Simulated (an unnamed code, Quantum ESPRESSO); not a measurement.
# 1T-PdTe2, layer by layer, part 3 of 8

Aim: screening, gap and ionisation potential of 1T-PdTe2 against the number of layers.

Quantum ESPRESSO 7.5; plane-wave DFT, vdW-DF-cx, GBRV ultrasoft pseudopotentials made under PBE; geometry by the unnamed code with PAW datasets.

So far. Step 3 (Self-consistent run, 1 layer: no field): The run needed 14 iterations to bring the estimated error under 1e-09 Ry; the largest force on any atom, held or free, is 0.08 eV/Å.

### Step 5. Ground state, 1 layer: field 0.1 V/Å

eamp is the field in Hartree atomic units (1 a.u. = 51.42 V/Å). With dipfield on, it is the field in the vacuum beside an isolated sheet. The run starts from the density of the one before.

n1.f1.in

```
&control
  prefix = 'n1.f1'
  outdir = './out'
  pseudo_dir = './pseudo'
  calculation = 'scf'
  tprnfor = .true.
  tefield = .true.
  dipfield = .true.
/
&system
  ibrav = 0
  nat = 3
  ntyp = 2
  ecutwfc = 40
  ecutrho = 200
  input_dft = 'vdw-df-cx'
  occupations = 'smearing'
  smearing = 'fd'
  degauss = 0.004
  edir = 3
  emaxpos = 0.97
  eopreg = 0.04
  eamp = 0.00194469
  nbnd = 18
/
&electrons
  conv_thr = 1e-09
  mixing_beta = 0.4
  electron_maxstep = 120
  mixing_mode = 'plain'
  startingpot = 'file'
/
ATOMIC_SPECIES
  Te  127.6000  te_pbe_v1.uspp.F.UPF
  Pd  106.4200  pd_pbe_v1.4.uspp.F.UPF
CELL_PARAMETERS angstrom
  4.03579573131235 -0.00000000000000 -0.00000000000000
  -2.01789786565618 3.49510162780129 -0.00000000000000
  -0.00000000000000 -0.00000000000000 19.54099796670000
ATOMIC_POSITIONS crystal
  Te  0.666666666667 0.333333333333 0.429699474748
  Pd  0.000000000000 -0.000000000000 0.500000017289
  Te  0.333333333333 0.666666666667 0.570300507962
K_POINTS automatic
  6 6 1 0 0 0
```

Run with:

```console
cp -r out/n1.f0.save out/n1.f1.save
OMP_NUM_THREADS=1 mpirun -n 4 pw.x -nk 2 -in n1.f1.in > n1.f1.out
```

What it wrote:

```text
[banner, memory and clock lines left out]
Program PWSCF v.7.5 starts
[...]
number of electrons       =        28.00
     number of Kohn-Sham states=           18
     kinetic-energy cutoff     =      40.0000  Ry
     charge density cutoff     =     200.0000  Ry
[...]
number of k points=    20  Fermi-Dirac smearing, width (Ry)=  0.0040
[...]
Dense  grid:    88931 G-vectors     FFT dimensions: (  36,  36, 180)
[...]
The initial density is read from file :
[...]
negative rho (up, down):  8.485E-02 0.000E+00
[...]
Starting wfcs are   20 randomized atomic wfcs
[...]
negative rho (up, down):  8.485E-02 0.000E+00
[...]
estimated scf accuracy    <       0.02439250 Ry
[...]
negative rho (up, down):  8.485E-02 0.000E+00
[...]
estimated scf accuracy    <       0.52242378 Ry
[...]
negative rho (up, down):  8.484E-02 0.000E+00
[...]
estimated scf accuracy    <       0.00036190 Ry
[...]
negative rho (up, down):  8.484E-02 0.000E+00
[...]
estimated scf accuracy    <       0.00002227 Ry
[...]
negative rho (up, down):  8.484E-02 0.000E+00
[...]
estimated scf accuracy    <       0.00000438 Ry
[...]
negative rho (up, down):  8.485E-02 0.000E+00
[...]
estimated scf accuracy    <       0.00000035 Ry
[...]
negative rho (up, down):  8.485E-02 0.000E+00
[...]
estimated scf accuracy    <       0.00000016 Ry
[...]
negative rho (up, down):  8.485E-02 0.000E+00
[...]
estimated scf accuracy    <       0.00000002 Ry
[...]
negative rho (up, down):  8.485E-02 0.000E+00
[...]
estimated scf accuracy    <          4.3E-09 Ry
[...]
negative rho (up, down):  8.485E-02 0.000E+00
[...]
estimated scf accuracy    <          1.2E-09 Ry
[...]
negative rho (up, down):  8.485E-02 0.000E+00
[...]
Computed dipole along edir(3) :
        Dipole                0.0820 Ry au,          0.2084 Debye
        Dipole field          0.0006 Ry au,
        E field amplitude [Ha a.u.]:  1.9447E-03
        Potential amp.        0.0986 Ry
        Total length         35.4500 bohr
[...]
the Fermi energy is    -0.6925 ev
!    total energy              =    -251.59733255 Ry
     estimated scf accuracy    <          1.9E-11 Ry
     smearing contrib. (-TS)   =      -0.00011993 Ry
     internal energy E=F+TS    =    -251.59721263 Ry
[...]
one-electron contribution =    -899.13858771 Ry
     hartree contribution      =     453.74542733 Ry
     xc contribution           =     -59.98796731 Ry
     ewald contribution        =     253.78418852 Ry
     electric field correction =      -0.00027345 Ry
     convergence has been achieved in  11 iterations
     negative rho (up, down):  8.485E-02 0.000E+00
[...]
Total force =     0.004127     Total SCF correction =     0.000019
[...]
```

This step gave:

* free energy: -3423.1561 eV
* energy at zero smearing: -3423.1553 eV
* Fermi energy: -0.6925 eV
* dipole along the normal: 0.04339 e·Å
* valence top, on the run's zero: -0.8992 eV
* conduction bottom, on the run's zero: -0.4049 eV
* gap by band count: 0.4943 eV

### Step 6. Electrostatic potential, 1 layer

n1.f1.pot.in

```
&inputpp
  prefix = 'n1.f1'
  outdir = './out'
  filplot = 'n1.f1.pot.dat'
  plot_num = 11
/
```

Run with:

```console
OMP_NUM_THREADS=1 mpirun -n 4 pp.x -in n1.f1.pot.in > n1.f1.pot.out
```

Numbers from this step:

| Property | Result |
| --- | --- |
| slope of the potential above | 0.1001 eV/Å |
| upper vacuum line continued to the top atoms, over the valence top | 4.682 eV |
| slope of the potential below | 0.09980 eV/Å |
| lower vacuum line continued to the bottom atoms, over the valence top | 4.964 eV |

The slope in the vacuum is 0.100 eV/Å for an applied 0.10 V/Å, as it should be.

### Step 7. Band structure, 1 layer: no field

The density is frozen and the levels are solved along a path.

n1.f0.bands.in is the input of step 5 with these lines changed:

```diff
@@ -1,7 +1,6 @@
 &control
-  prefix = 'n1.f1'
+  prefix = 'n1.f0.bands'
   outdir = './out'
   pseudo_dir = './pseudo'
-  calculation = 'scf'
-  tprnfor = .true.
+  calculation = 'bands'
   tefield = .true.
@@ -22,3 +21,3 @@
   eopreg = 0.04
-  eamp = 0.00194469
+  eamp = 0.0
   nbnd = 18
@@ -26,7 +25,6 @@
 &electrons
-  conv_thr = 1e-09
+  conv_thr = 1e-07
   mixing_beta = 0.4
   electron_maxstep = 120
-  mixing_mode = 'plain'
-  startingpot = 'file'
+  mixing_mode = 'local-TF'
 /
@@ -43,3 +41,7 @@
   Te  0.333333333333 0.666666666667 0.570300507962
-K_POINTS automatic
-  6 6 1 0 0 0
+K_POINTS crystal_b
+4
+  0.0000000000 0.0000000000 0.0000000000 12
+  0.5000000000 0.0000000000 0.0000000000 12
+  0.3333333333 0.3333333333 0.0000000000 12
+  0.0000000000 0.0000000000 0.0000000000 1
```

Run with:

```console
cp -r out/n1.f0.save out/n1.f0.bands.save
cp out/n1.f0.xml out/n1.f0.bands.xml
OMP_NUM_THREADS=1 mpirun -n 4 pw.x -nk 4 -in n1.f0.bands.in > n1.f0.bands.out
```

What it wrote:

```text
[banner, memory and clock lines left out]
Program PWSCF v.7.5 starts

          URL

     Presently no symmetry can be used with electric field

     IMPORTANT: XC functional enforced from input :
     Exchange-correlation= VDW-DF-CX
                           (   1   4  27   0   1   0   0)
     Any further DFT definition will be discarded
     Please, verify this is what you really want

     Atomic positions and unit cell read from directory:
     ./out/n1.f0.bands.save/

     G-vector sticks info

     bravais-lattice index     =            0
     lattice parameter (alat)  =       7.6265  a.u.
     unit-cell volume          =    1860.0830 (a.u.)^3
     number of atoms/cell      =            3
     number of atomic types    =            2
     number of electrons       =        28.00
     number of Kohn-Sham states=           18
     kinetic-energy cutoff     =      40.0000  Ry
     charge density cutoff     =     200.0000  Ry
     Exchange-correlation= VDW-DF-CX
                           (   1   4  27   0   1   0   0)

     celldm(1)=   7.626549  celldm(2)=   0.000000  celldm(3)=   0.000000
     celldm(4)=   0.000000  celldm(5)=   0.000000  celldm(6)=   0.000000

     crystal axes: (cart. coord. in units of alat)
               a(1) = (   1.000000  -0.000000  -0.000000 )
               a(2) = (  -0.500000   0.866025  -0.000000 )
               a(3) = (  -0.000000  -0.000000   4.841919 )

     reciprocal axes: (cart. coord. in units 2 pi/alat)
               b(1) = (  1.000000  0.577350  0.000000 )
               b(2) = (  0.000000  1.154701  0.000000 )
               b(3) = (  0.000000  0.000000  0.206530 )

     PseudoPot. # 1 for Te read from file:
     ./pseudo/te_pbe_v1.uspp.F.UPF
     Pseudo is Ultrasoft + core correction, Zval =  6.0
     Generated by new atomic code, or converted to UPF format
     Using radial grid of  891 points,  5 beta functions with:
                l(1) =   0
                l(2) =   0
                l(3) =   1
                l(4) =   1
                l(5) =   2
     Q(r) pseudized with  6 coefficients,  rinner =    1.800   1.800   1.800
                                                       1.800   1.800

     PseudoPot. # 2 for Pd read from file:
     ./pseudo/pd_pbe_v1.4.uspp.F.UPF
     Pseudo is Ultrasoft + core correction, Zval = 16.0
     Generated by new atomic code, or converted to UPF format
     Using radial grid of  887 points,  6 beta functions with:
                l(1) =   0
                l(2) =   0
                l(3) =   1
                l(4) =   1
                l(5) =   2
                l(6) =   2
     Q(r) pseudized with  8 coefficients,  rinner =    1.130   1.130   1.130
                                                       1.130   1.130

     atomic species   valence    mass     pseudopotential
     Te                6.00   127.60000     Te( 1.00)
     Pd               16.00   106.42000     Pd( 1.00)

     No symmetry found

   Cartesian axes

     site n.     atom                  positions (alat units)
         1        Te     tau(   1) = (   0.5000000   0.2886751   2.0805703  )
         2        Pd     tau(   2) = (   0.0000000  -0.0000000   2.4209598  )
         3        Te     tau(   3) = (  -0.0000000   0.5773503   2.7613491  )

     number of k points=    37  Fermi-Dirac smearing, width (Ry)=  0.0040
                       cart. coord. in units 2pi/alat
        k(    1) = (   0.0000000   0.0000000   0.0000000), wk =   0.0540541
        k(    2) = (   0.0416667   0.0240563   0.0000000), wk =   0.0540541
        k(    3) = (   0.0833333   0.0481125   0.0000000), wk =   0.0540541
        k(    4) = (   0.1250000   0.0721688   0.0000000), wk =   0.0540541
        k(    5) = (   0.1666667   0.0962250   0.0000000), wk =   0.0540541
        k(    6) = (   0.2083333   0.1202813   0.0000000), wk =   0.0540541
        k(    7) = (   0.2500000   0.1443376   0.0000000), wk =   0.0540541
        k(    8) = (   0.2916667   0.1683938   0.0000000), wk =   0.0540541
        k(    9) = (   0.3333333   0.1924501   0.0000000), wk =   0.0540541
        k(   10) = (   0.3750000   0.2165064   0.0000000), wk =   0.0540541
        k(   11) = (   0.4166667   0.2405626   0.0000000), wk =   0.0540541
        k(   12) = (   0.4583333   0.2646189   0.0000000), wk =   0.0540541
        k(   13) = (   0.5000000   0.2886751   0.0000000), wk =   0.0540541
        k(   14) = (   0.4861111   0.3127314   0.0000000), wk =   0.0540541
        k(   15) = (   0.4722222   0.3367877   0.0000000), wk =   0.0540541
        k(   16) = (   0.4583333   0.3608439   0.0000000), wk =   0.0540541
        k(   17) = (   0.4444444   0.3849002   0.0000000), wk =   0.0540541
        k(   18) = (   0.4305556   0.4089564   0.0000000), wk =   0.0540541
        k(   19) = (   0.4166667   0.4330127   0.0000000), wk =   0.0540541
        k(   20) = (   0.4027778   0.4570690   0.0000000), wk =   0.0540541
        k(   21) = (   0.3888889   0.4811252   0.0000000), wk =   0.0540541
        k(   22) = (   0.3750000   0.5051815   0.0000000), wk =   0.0540541
        k(   23) = (   0.3611111   0.5292377   0.0000000), wk =   0.0540541
        k(   24) = (   0.3472222   0.5532940   0.0000000), wk =   0.0540541
        k(   25) = (   0.3333333   0.5773503   0.0000000), wk =   0.0540541
        k(   26) = (   0.3055556   0.5292377   0.0000000), wk =   0.0540541
        k(   27) = (   0.2777778   0.4811252   0.0000000), wk =   0.0540541
        k(   28) = (   0.2500000   0.4330127   0.0000000), wk =   0.0540541
        k(   29) = (   0.2222222   0.3849002   0.0000000), wk =   0.0540541
        k(   30) = (   0.1944444   0.3367877   0.0000000), wk =   0.0540541
        k(   31) = (   0.1666667   0.2886751   0.0000000), wk =   0.0540541
        k(   32) = (   0.1388889   0.2405626   0.0000000), wk =   0.0540541
        k(   33) = (   0.1111111   0.1924501   0.0000000), wk =   0.0540541
        k(   34) = (   0.0833333   0.1443376   0.0000000), wk =   0.0540541
        k(   35) = (   0.0555556   0.0962250   0.0000000), wk =   0.0540541
        k(   36) = (   0.0277778   0.0481125   0.0000000), wk =   0.0540541
        k(   37) = (   0.0000000   0.0000000   0.0000000), wk =   0.0540541

     Dense  grid:    88931 G-vectors     FFT dimensions: (  36,  36, 180)

     Smooth grid:    63773 G-vectors     FFT dimensions: (  32,  32, 150)

     The potential is recalculated from file :
     ./out/n1.f0.bands.save/charge-density

     negative rho (up, down):  8.485E-02 0.000E+00

     %%%%%%%%%%%%%%%%%%%%%%%%%%%%%%%%%%%%%%%%%%%%%%%%%%%%%%%%%%%%%%%%%%%%%%%%
     %                                                                      %
[...]
-51.9114 -51.9107 -51.8337 -13.1948 -11.6975  -5.8436  -5.6750  -5.5064
    -4.5263  -4.3961  -3.1469  -1.9059  -1.3236  -1.1762  -0.4179   0.5967
     3.0685   3.2536

          k = 0.2083 0.1203 0.0000 (  7941 PWs)   bands (ev):

   -51.9118 -51.9108 -51.8336 -13.0602 -11.6887  -5.8528  -5.6200  -5.3980
    -4.6655  -4.4146  -3.3132  -2.2038  -1.5424  -1.1662  -0.6462   0.5700
     3.2207   3.4076

          k = 0.2500 0.1443 0.0000 (  7943 PWs)   bands (ev):

   -51.9123 -51.9109 -51.8336 -12.9042 -11.6833  -5.8585  -5.5646  -5.2978
    -4.8278  -4.4175  -3.4631  -2.4898  -1.7875  -1.4076  -0.5712   0.5579
     3.2562   3.5968

          k = 0.2917 0.1684 0.0000 (  7937 PWs)   bands (ev):

   -51.9128 -51.9110 -51.8335 -12.7327 -11.6841  -5.8820  -5.5153  -5.2755
    -4.9098  -4.3967  -3.5676  -2.7880  -2.0447  -1.6943  -0.3946   0.5562
     3.1097   3.7812

          k = 0.3333 0.1925 0.0000 (  7929 PWs)   bands (ev):

   -51.9132 -51.9111 -51.8334 -12.5531 -11.6947  -5.9741  -5.4773  -5.3185
    -4.8476  -4.3475  -3.6216  -3.1037  -2.3004  -1.9428  -0.2139   0.5604
     2.9377   3.9392

          k = 0.3750 0.2165 0.0000 (  7950 PWs)   bands (ev):

   -51.9136 -51.9112 -51.8333 -12.3743 -11.7190  -6.1452  -5.4523  -5.2828
    -4.7535  -4.2721  -3.6386  -3.4097  -2.5408  -2.1504  -0.0585   0.5667
     2.8040   4.0836

          k = 0.4167 0.2406 0.0000 (  7946 PWs)   bands (ev):

   -51.9139 -51.9113 -51.8333 -12.2064 -11.7615  -6.3251  -5.4384  -5.1671
    -4.6960  -4.1827  -3.7405  -3.5596  -2.7486  -2.3206   0.0574   0.5727
     2.7187   4.1551

          k = 0.4583 0.2646 0.0000 (  7936 PWs)   bands (ev):

   -51.9141 -51.9113 -51.8333 -12.0604 -11.8252  -6.4530  -5.4321  -5.0095
    -4.7161  -4.1042  -3.9212  -3.5335  -2.8978  -2.4418   0.1273   0.5769
     2.6752   4.1321

          k = 0.5000 0.2887 0.0000 (  7950 PWs)   bands (ev):

   -51.9142 -51.9114 -51.8332 -11.9712 -11.8856  -6.4987  -5.4304  -4.8801
    -4.7957  -4.0715  -3.9885  -3.5148  -2.9539  -2.4877   0.1506   0.5784
     2.6624   4.1118

          k = 0.4861 0.3127 0.0000 (  7944 PWs)   bands (ev):

   -51.9141 -51.9114 -51.8332 -11.9698 -11.8837  -6.4923  -5.4375  -4.8791
    -4.7892  -4.0648  -3.9905  -3.5592  -2.9351  -2.4861   0.1505   0.5420
     2.6941   4.1611

          k = 0.4722 0.3368 0.0000 (  7938 PWs)   bands (ev):

   -51.9141 -51.9114 -51.8332 -11.9657 -11.8780  -6.4730  -5.4573  -4.8764
    -4.7715  -4.0444  -3.9969  -3.6748  -2.8934  -2.4822   0.1493   0.4411
     2.7872   4.2974

          k = 0.4583 0.3608 0.0000 (  7946 PWs)   bands (ev):

   -51.9141 -51.9115 -51.8332 -11.9589 -11.8690  -6.4410  -5.4860  -4.8730
    -4.7469  -4.0104  -4.0095  -3.8307  -2.8495  -2.4784   0.1442   0.2958
     2.9350   4.4881

          k = 0.4444 0.3849 0.0000 (  7952 PWs)   bands (ev):

   -51.9140 -51.9116 -51.8332 -11.9496 -11.8572  -6.3966  -5.5195  -4.8713
    -4.7200  -4.0637  -3.9730  -3.9594  -2.8136  -2.4786   0.1297   0.1322
     3.1259   4.6843

          k = 0.4306 0.4090 0.0000 (  7954 PWs)   bands (ev):

   -51.9139 -51.9118 -51.8332 -11.9380 -11.8436  -6.3401  -5.5541  -4.8763
    -4.6944  -4.2278  -4.0133  -3.8939  -2.7885  -2.4881  -0.0355   0.1108
     3.3436   4.8460

          k = 0.4167 0.4330 0.0000 (  7952 PWs)   bands (ev):

   -51.9138 -51.9119 -51.8332 -11.9242 -11.8292  -6.2719  -5.5872  -4.9002
    -4.6720  -4.3996  -4.0333  -3.8139  -2.7741  -2.5128  -0.1820   0.0786
     3.5665   4.9767

          k = 0.4028 0.4571 0.0000 (  7932 PWs)   bands (ev):

   -51.9137 -51.9121 -51.8332 -11.9086 -11.8154  -6.1929  -5.6168  -4.9660
    -4.6532  -4.5293  -4.0521  -3.7212  -2.7698  -2.5577  -0.2961   0.0356
     3.7694   5.0964

          k = 0.3889 0.4811 0.0000 (  7942 PWs)   bands (ev):

   -51.9136 -51.9123 -51.8332 -11.8914 -11.8037  -6.1037  -5.6416  -5.0877
    -4.6380  -4.5956  -4.0708  -3.6185  -2.7747  -2.6242  -0.3699  -0.0177
     3.9277   5.1919

          k = 0.3750 0.5052 0.0000 (  7930 PWs)   bands (ev):

   -51.9135 -51.9125 -51.8332 -11.8730 -11.7959  -6.0055  -5.6609  -5.2420
    -4.6259  -4.6170  -4.0886  -3.5099  -2.7882  -2.7082  -0.4013  -0.0795
     4.0280   5.2003

          k = 0.3611 0.5292 0.0000 (  7940 PWs)   bands (ev):

   -51.9133 -51.9127 -51.8332 -11.8537 -11.7938  -5.8998  -5.6745  -5.4001
    -4.6188  -4.6170  -4.1040  -3.4027  -2.8096  -2.7975  -0.3940  -0.1478
     4.0762   5.2591

          k = 0.3472 0.5533 0.0000 (  7922 PWs)   bands (ev):

   -51.9132 -51.9129 -51.8332 -11.8339 -11.7993  -5.7886  -5.6825  -5.5461
    -4.6145  -4.6115  -4.1148  -3.3141  -2.8670  -2.8384  -0.3548  -0.2197
     4.0918   5.3556

          k = 0.3333 0.5774 0.0000 (  7890 PWs)   bands (ev):

   -51.9130 -51.9130 -51.8332 -11.8141 -11.8139  -5.6854  -5.6853  -5.6610
    -4.6108  -4.6108  -4.1190  -3.2784  -2.8733  -2.8733  -0.2922  -0.2922
     4.0938   5.4768

          k = 0.3056 0.5292 0.0000 (  7936 PWs)   bands (ev):

   -51.9133 -51.9127 -51.8332 -11.8765 -11.7753  -5.8503  -5.6801  -5.4473
    -4.6295  -4.6164  -4.0996  -3.3494  -2.9542  -2.6781  -0.4258  -0.1290
     4.0998   5.0654

          k = 0.2778 0.4811 0.0000 (  7950 PWs)   bands (ev):

   -51.9135 -51.9124 -51.8332 -11.9870 -11.7405  -5.9157  -5.6712  -5.2589
    -4.6780  -4.6375  -4.0426  -3.3868  -3.0262  -2.3896  -0.5253   0.0345
     4.1256   4.6316

          k = 0.2500 0.4330 0.0000 (  7942 PWs)   bands (ev):

   -51.9135 -51.9121 -51.8332 -12.1422 -11.7121  -5.8781  -5.6755  -5.1502
    -4.7334  -4.6573  -3.9637  -3.3073  -3.0428  -2.0839  -0.5727   0.1454
     4.1517   4.2876

          k = 0.2222 0.3849 0.0000 (  7956 PWs)   bands (ev):

   -51.9133 -51.9117 -51.8333 -12.3306 -11.6918  -5.7691  -5.7044  -5.1299
    -4.7583  -4.6756  -3.8811  -3.1170  -2.9584  -1.7842  -0.5556   0.1648
     4.0432   4.1281

          k = 0.1944 0.3368 0.0000 (  7934 PWs)   bands (ev):

   -51.9130 -51.9115 -51.8334 -12.5367 -11.6805  -5.7516  -5.6481  -5.1598
    -4.7370  -4.6971  -3.7865  -2.8370  -2.7766  -1.5088  -0.4652   0.0859
     3.8633   3.9835

          k = 0.1667 0.2887 0.0000 (  7962 PWs)   bands (ev):

   -51.9126 -51.9112 -51.8335 -12.7447 -11.6777  -5.7986  -5.5870  -5.2195
    -4.6790  -4.6760  -3.6541  -2.5420  -2.4882  -1.2805  -0.2991  -0.0558
     3.6957   3.7281

          k = 0.1389 0.2406 0.0000 (  7953 PWs)   bands (ev):

   -51.9121 -51.9110 -51.8336 -12.9409 -11.6821  -5.8300  -5.6008  -5.3202
    -4.6014  -4.5881  -3.4718  -2.2846  -2.0961  -1.1364  -0.1830  -0.0691
     3.4549   3.5183

          k = 0.1111 0.1925 0.0000 (  7951 PWs)   bands (ev):

   -51.9116 -51.9108 -51.8337 -13.1142 -11.6913  -5.8402  -5.6504  -5.4432
    -4.5183  -4.4864  -3.2597  -2.0004  -1.7032  -1.1217  -0.1892   0.1926
     3.2061   3.3417

          k = 0.0833 0.1443 0.0000 (  7969 PWs)   bands (ev):

   -51.9112 -51.9107 -51.8337 -13.2565 -11.7026  -5.8326  -5.7055  -5.5597
    -4.4411  -4.4086  -3.0664  -1.6737  -1.4104  -1.1758  -0.0221   0.4389
     2.9921   3.1824

          k = 0.0556 0.0962 0.0000 (  7975 PWs)   bands (ev):

   -51.9108 -51.9106 -51.8338 -13.3620 -11.7131  -5.8155  -5.7518  -5.6515
    -4.3786  -4.3590  -2.9287  -1.4284  -1.3239  -1.0568   0.2789   0.6233
     2.8169   3.0489

          k = 0.0278 0.0481 0.0000 (  7999 PWs)   bands (ev):

   -51.9106 -51.9105 -51.8338 -13.4267 -11.7205  -5.7995  -5.7823  -5.7092
    -4.3379  -4.3322  -2.8519  -1.5169  -1.0312  -0.9467   0.5997   0.7217
     2.6928   2.9430

          k = 0.0000 0.0000 0.0000 (  8037 PWs)   bands (ev):

   -51.9105 -51.9105 -51.8339 -13.4485 -11.7231  -5.7930  -5.7930  -5.7288
    -4.3238  -4.3238  -2.8277  -1.5515  -0.9122  -0.9122   0.7478   0.7478
     2.6459   2.8927

     XML data file, pseudopotentials, collected wavefunctions

Note: The following floating-point exceptions are signalling: IEEE_UNDERFLOW_FLAG
Note: The following floating-point exceptions are signalling: IEEE_UNDERFLOW_FLAG
Note: The following floating-point exceptions are signalling: IEEE_UNDERFLOW_FLAG
Note: The following floating-point exceptions are signalling: IEEE_UNDERFLOW_FLAG
[key lines of the parts left out:]
Dipole field          0.0000 Ry au,
```

Numbers from this step:

| Property | Result |
| --- | --- |
| dipole along the normal | 2.08e-5 e·Å |
| valence top, on the run's zero | -0.9122 eV |
| conduction bottom, on the run's zero | -0.6462 eV |
| gap by band count | 0.2660 eV |

Band numbers count within the set of bands kept for display. The electronic bands at the labelled points (eV, zero at the highest filled level of the SCF mesh; v1 is the highest filled band, c1 the lowest empty one):

```
  point     v4     v3     v2     v1    c1    c2    c3    c4
      Γ  -1.92  -0.64   0.00   0.00  1.66  1.66  3.56  3.81
halfway  -2.55  -1.58  -0.88  -0.50  0.34  1.47  4.17  4.51
      M  -3.08  -2.60  -2.04  -1.58  1.06  1.49  3.57  5.02
halfway  -3.12  -2.90  -1.86  -1.60  0.73  0.99  4.48  5.89
      K  -3.21  -2.37  -1.96  -1.96  0.62  0.62  5.01  6.39
halfway  -2.74  -1.63  -1.58  -0.37  0.61  0.86  4.61  4.64
      Γ  -1.92  -0.64   0.00   0.00  1.66  1.66  3.56  3.81
```

An edge by band count lies at the Fermi level or within reach of the smearing, so that band is partly filled.

Along this path the valence top lies at Γ and the conduction bottom between Γ and M.

(Part 3 of 8 ends here.)

[Logs are printed without paths, hosts, clocks, repeated set-up lines and the standing remarks that a program may print on its own settings, such as how far it seeks lower states.]

[Hosts, paths, dates, database ids (printed as entryN), source tags and the programs' standing remarks are cut or masked in the printed files.]

[Maps of the electrostatic potential energy from the unnamed code leave out the sawtooth potential of an applied field or a dipole correction, so their vacuum need not be flat; planar profiles and work functions include it.]
